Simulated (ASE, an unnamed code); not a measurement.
**Rock-salt CaO, displaced supercell (64 atoms): geometry optimisation**

How does rock-salt CaO, displaced supercell (64 atoms) relax, and what do bonds and levels look like afterwards?

Main program and level: unnamed code; Kohn-Sham DFT, PBE, PAW (set soft_2), plane waves.

### 1. The structure

The cell holds 64 atoms: 32 Ca and 32 O. Its edges and angles: a = 9.622 Å, b = 9.622 Å, c = 9.622 Å, α = 90.0°, β = 90.0°, γ = 90.0°. It derives from CaO (rock-salt), repeated 2×2×2. Rock-salt CaO (a = 4.811 Å), 2 x 2 x 2 conventional cells; every coordinate displaced by a Gaussian of 0.05 Å.

Before any run, some limits are plain. Sampling is at Γ alone, for a cell whose shortest periodic width is 10 Å.

### 2. Single point at the start

A single point comes first, to see the forces before anything moves.

Input file input.yaml:

```yaml
crystal:
  lattice:
    - [9.622, 0.0, 0.0]
    - [0.0, 9.622, 0.0]
    - [0.0, 0.0, 9.622]
  atoms:
    - { symbol: Ca, position: [0.00189, 0.00183, 0.00555] }
    - { symbol: O, position: [0.25333, 0.99435, 0.00183] }
    - { symbol: Ca, position: [0.00163, 0.23763, 0.24385] }
    - { symbol: O, position: [0.2419, 0.24336, 0.2458] }
    [... 54 atom lines left out ...]
    - { symbol: Ca, position: [0.50048, 0.75039, 0.74977] }
    - { symbol: O, position: [0.75262, 0.75115, 0.75337] }
    - { symbol: Ca, position: [0.74813, 0.50355, 0.75223] }
    - { symbol: O, position: [0.50221, 0.49394, 0.74628] }
    - { symbol: Ca, position: [0.74586, 0.7497, 0.50566] }
    - { symbol: O, position: [0.50702, 0.74577, 0.50531] }
kpoints:
  mp_grid: { grid: [1, 1, 1] }
hamiltonian:
  xc: pbe
scf:
  occupations: { method: fermi_dirac, width: 0.05 }
output:
  forces: true
  stress: true
  populations: true
  dos:
    method: { smearing: { sigma: 0.08 } }
    de: 0.1
    projected: { site_lists: { Ca: [Ca], O: [O] } }
  eigenvalues: true
```

On the command line:

```bash
dft run input.yaml --threads 4 --pin off --max-ram 8192MiB --backend cpu --events-out ev --progress --plain --runs-dir out
```

Run time: 12 s. Hardware: 4 threads of Arm Neoverse V2, shared host; peak memory 1.1 GiB.

Numbers from this run:

```
free energy                                      : -76402.9280 eV
free energy per atom                             : -1193.7958 eV/atom
SCF cycles                                       : 8
pressure                                         : 2.957 GPa
r.m.s. force component                           : 0.41 eV/Å
longest force                                    : 1.395 eV/Å
Fermi energy                                     : 9.548 eV
gap (highest filled to lowest empty level) : 3.441 eV
spilling of the projection                       : 0.01965
```

The r.m.s. force component of 0.41 eV/Å and the pressure of 3.0 GPa set the starting point.

Length of the force by element:

```tsv
element	coordination	atoms	mean length of the force (eV/Å)	spread	least	most
Ca	all	32	0.720	0.348	0.117	1.39
O	all	32	0.552	0.252	0.145	1.11
```

### 3. Cell and atoms relaxed

Cell and atoms are freed together, to release stress as well as forces.

input.yaml, the sections that differ from step 2:

```yaml
output:
  forces: true
relax:
  f_tol: 0.05
  max_steps: 200
  cell: {}
# crystal, kpoints, hamiltonian, scf: as in step 2
```

The job ended after 53 s (4 threads; peak memory 1.1 GiB).

Relaxation path:

```tsv
step	energy less that of the first step (eV)	largest force component (eV/Å)	pressure (GPa)	volume (Å³)
1	0.0000	1.3417	2.96	890.83
2	-0.7715	0.8378	-0.28	913.04
3	-1.5485	0.0127	0.06	908.94
4	-1.5477	0.0006	0.00	909.47
5	-1.6189	0.0006	0.11	909.47
6	-1.6169	0.0011	0.00	910.38
7	-1.6169	0.0011	0.00	910.38
```

```tsv
cell as run	before	after	change
a (Å)	9.622	9.692	+0.7 %
b (Å)	9.622	9.692	+0.7 %
c (Å)	9.622	9.692	+0.7 %
volume (Å³/atom)	13.92	14.22	+2.2 %
```

The atoms that moved most (Å, as changes of fractional coordinates times the final cell):

```tsv
atom	dx	dy	dz	length
O40	-0.095	-0.103	0.001	0.140
Ca15	0.122	0.058	-0.004	0.135
Ca21	-0.031	0.129	-0.005	0.133
O28	-0.072	-0.093	-0.060	0.132
Ca3	-0.008	0.114	0.057	0.128
O34	-0.001	-0.074	0.095	0.121
Ca51	-0.002	0.006	0.120	0.120
O42	0.068	-0.094	-0.007	0.116
```

The relaxation changed the energy by -25.3 meV/atom, and atoms moved by 0.077 Å r.m.s., 0.14 Å at most.

### 4. Local order after relaxation

Bonds before and after, by the cutoffs listed below:

```tsv
pair	bonds before	bonds after	mean before (Å)	mean after (Å)	spread before (Å)	spread after (Å)
Ca-O	192	192	2.407	2.423	0.061	0.000
```

Density 3.27 g/cm³, 14.22 Å³ an atom.

Pair distribution functions g(r), in bins of 0.1 Å:

```tsv
r (Å)	total	Ca-Ca	Ca-O	O-O
2.35	0.00	0.00	0.00	0.00
2.45	11.50	0.00	23.10	0.00
2.55	0.00	0.00	0.00	0.00
2.65	0.00	0.00	0.00	0.00
2.75	0.00	0.00	0.00	0.00
2.85	0.00	0.00	0.00	0.00
2.95	0.00	0.00	0.00	0.00
3.05	0.00	0.00	0.00	0.00
3.15	0.00	0.00	0.00	0.00
3.25	0.00	0.00	0.00	0.00
3.35	0.00	0.00	0.00	0.00
3.45	11.60	23.20	0.00	23.20
3.55	0.00	0.00	0.00	0.00
3.65	0.00	0.00	0.00	0.00
3.75	0.00	0.00	0.00	0.00
3.85	0.00	0.00	0.00	0.00
3.95	0.00	0.00	0.00	0.00
4.05	0.00	0.00	0.00	0.00
4.15	5.20	0.00	10.40	0.00
4.25	0.00	0.00	0.00	0.00
4.35	0.00	0.00	0.00	0.00
4.45	0.00	0.00	0.00	0.00
4.55	0.00	0.00	0.00	0.00
4.65	0.00	0.00	0.00	0.00
4.75	0.00	0.00	0.00	0.00
4.85	2.92	5.83	0.00	5.83
4.95	0.00	0.00	0.00	0.00
5.05	0.00	0.00	0.00	0.00
5.15	0.00	0.00	0.00	0.00
5.25	0.00	0.00	0.00	0.00
5.35	0.00	0.00	0.00	0.00
5.45	9.23	0.00	18.50	0.00
5.55	0.00	0.00	0.00	0.00
5.65	0.00	0.00	0.00	0.00
5.75	0.00	0.00	0.00	0.00
5.85	0.00	0.00	0.00	0.00
5.95	7.74	15.50	0.00	15.50
6.05	0.00	0.00	0.00	0.00
6.15	0.00	0.00	0.00	0.00
6.25	0.00	0.00	0.00	0.00
6.35	0.00	0.00	0.00	0.00
6.45	0.00	0.00	0.00	0.00
6.55	0.00	0.00	0.00	0.00
6.65	0.00	0.00	0.00	0.00
```

Bonds by pair of elements; cutoffs follow the first minimum of g(r), held within bounds set by covalent radii, and pairs that aren't listed don't count as bonded:

```tsv
pair A-B	cutoff (Å)	bonds	mean length (Å)	spread (Å)	shortest (Å)	B about A	A about B
Ca-O	2.83	192	2.42	0	2.42	6	6
```

How many atoms have how many bonded neighbours:

```tsv
element	mean	6
Ca	6	32
O	6	32
```

Bond angles (no mean is given where the spread exceeds 20°):

```tsv
angle	count	mean (°)	spread (°)
Ca-O-Ca	480	-	-
O-Ca-O	480	-	-
```

For some of the pairs, g(r) has its first main peak near 3.42 Å (Ca-Ca), 2.43 Å (Ca-O) and 3.42 Å (O-O). With the cutoffs above, all Ca atoms have 6 and all O atoms have 6 bonded neighbours.

### 5. Single point at the relaxed geometry

One more single point at the end of the walk gives the fuller output and checks the residual forces.

Input file input.yaml:

```yaml
crystal:
  lattice:
    - [9.69186, 2.0e-05, 2.0e-05]
    - [2.0e-05, 9.69187, -2.0e-05]
    - [2.0e-05, -2.0e-05, 9.69186]
  atoms:
    - { symbol: Ca, position: [0.00078, 0.99939, 0.99976] }
    - { symbol: O, position: [0.25078, 0.99938, 0.99976] }
    - { symbol: Ca, position: [0.00078, 0.24938, 0.24975] }
    - { symbol: O, position: [0.25078, 0.24938, 0.24976] }
    [... 54 atom lines left out ...]
    - { symbol: Ca, position: [0.50078, 0.74937, 0.74977] }
    - { symbol: O, position: [0.75078, 0.74937, 0.74976] }
    - { symbol: Ca, position: [0.75078, 0.49939, 0.74976] }
    - { symbol: O, position: [0.50078, 0.49938, 0.74976] }
    - { symbol: Ca, position: [0.75078, 0.74938, 0.49977] }
    - { symbol: O, position: [0.50079, 0.74937, 0.49976] }
kpoints:
  mp_grid: { grid: [1, 1, 1] }
hamiltonian:
  xc: pbe
scf:
  occupations: { method: fermi_dirac, width: 0.05 }
output:
  forces: true
  stress: true
  populations: true
  dos:
    method: { smearing: { sigma: 0.08 } }
    de: 0.1
    projected: { site_lists: { Ca: [Ca], O: [O] } }
  eigenvalues: true
  write_density: true
  write_potential: true
  volumetric_format: npy
```

It took 13 s on 4 threads; peak memory 1.1 GiB.

The program notes that the atoms just miss a symmetry operation.

Numbers from this run:

```
free energy                                      : -76404.5450 eV
free energy per atom                             : -1193.8210 eV/atom
SCF cycles                                       : 7
pressure                                         : 0.004996 GPa
r.m.s. force component                           : 0.00038 eV/Å
longest force                                    : 0.00144 eV/Å
Fermi energy                                     : 9.279 eV
gap (highest filled to lowest empty level) : 3.596 eV
spilling of the projection                       : 0.01949
```

Density of states as counts of states in windows of 1 eV (from the Fermi level), total and the larger projections:

```tsv
from (eV)	to (eV)	total	O p	Ca s	O s
-18	-17	7.2	0.0	0.8	6.4
-17	-16	56.8	0.0	2.5	48.5
-16	-5	0.0	0.0	0.0	0.0
-5	-4	8.1	6.1	1.8	0.0
-4	-3	60.4	51.6	5.2	0.4
-3	-2	117.2	109.2	0.1	0.0
-2	-1	6.3	6.2	0.0	0.0
-1	1	0.0	0.0	0.0	0.0
1	2	6.0	0.0	0.0	0.0
2	3	14.0	0.0	1.4	0.6
3	4	0.0	0.0	0.0	0.0
4	5	67.0	3.3	7.5	1.6
```

The curve was stored every 0.10 eV, coarse against its broadening of 0.08 eV, so these counts are rough.

Between -26 and -18 eV lie 192 more states.

The stored curve holds about 448 of the 512 electrons; the rest, give or take the few that broadening carries across the Fermi level, lie in deeper levels below its range.

The levels nearest the highest filled one (over half full), pooled over k-points and spins:

```tsv
level less the highest filled one (eV)	occupation
-0.299	2
-0.299	2
-0.299	2
0	2
0	2
0	2
3.60	0
3.60	0
3.60	0
4.49	0
4.63	0
4.63	0
```

### 6. Summary of results

```json
{
 "energy change in the relaxation": "-25.27 meV/atom",
 "r.m.s. displacement": "0.077 Å",
 "largest displacement": "0.14 Å",
 "free energy per atom": "-1193.8210 eV/atom",
 "density": "3.273 g/cm³",
 "pressure": "0.004996 GPa",
 "r.m.s. force component": "0.00038 eV/Å",
 "gap (highest filled to lowest empty level)": "3.596 eV",
 "wall time of the 3 DFT runs": "78 s"
}
```

What this shows: Relaxation lowers the energy by 25.3 meV/atom and moves atoms by 0.077 Å r.m.s.; the r.m.s. force component goes from 0.41 to 3.8e-4 eV/Å, the pressure goes from 3.0 to 0.0050 GPa, and the gap from 3.44 to 3.60 eV. Displacements are taken in the final cell, so they leave out its strain. By the final cutoffs no bond was broken or made. The r.m.s. move is of the size of the random displacements put into the start (0.087 Å r.m.s. in three dimensions). The cell grew by 2.2 % in volume. First to last step the energy falls by 1.617 eV; the largest move, 0.14 Å, is that of O40. Judged within 0.08 Å, the space group went from P1 to Fm-3m. The Ca-O bonds go from 2.407 Å (spread 0.061) to 2.423 Å (spread 0.000). With the cutoffs above, all Ca atoms have 6 and all O atoms have 6 bonded neighbours. The highest filled and lowest empty levels differ by 3.60 eV at Γ alone; the mesh holds the band edges only if they fold onto it, so the gap at this level can be narrower or closed, while semilocal functionals tend to narrow gaps against experiment.

[Logs are printed without paths, hosts, clocks, repeated set-up lines and the standing remarks that a program may print on its own settings, such as how far it seeks lower states.]

[Hosts, paths, dates, database ids (printed as entryN), source tags and the programs' standing remarks are cut or masked in the printed files.]
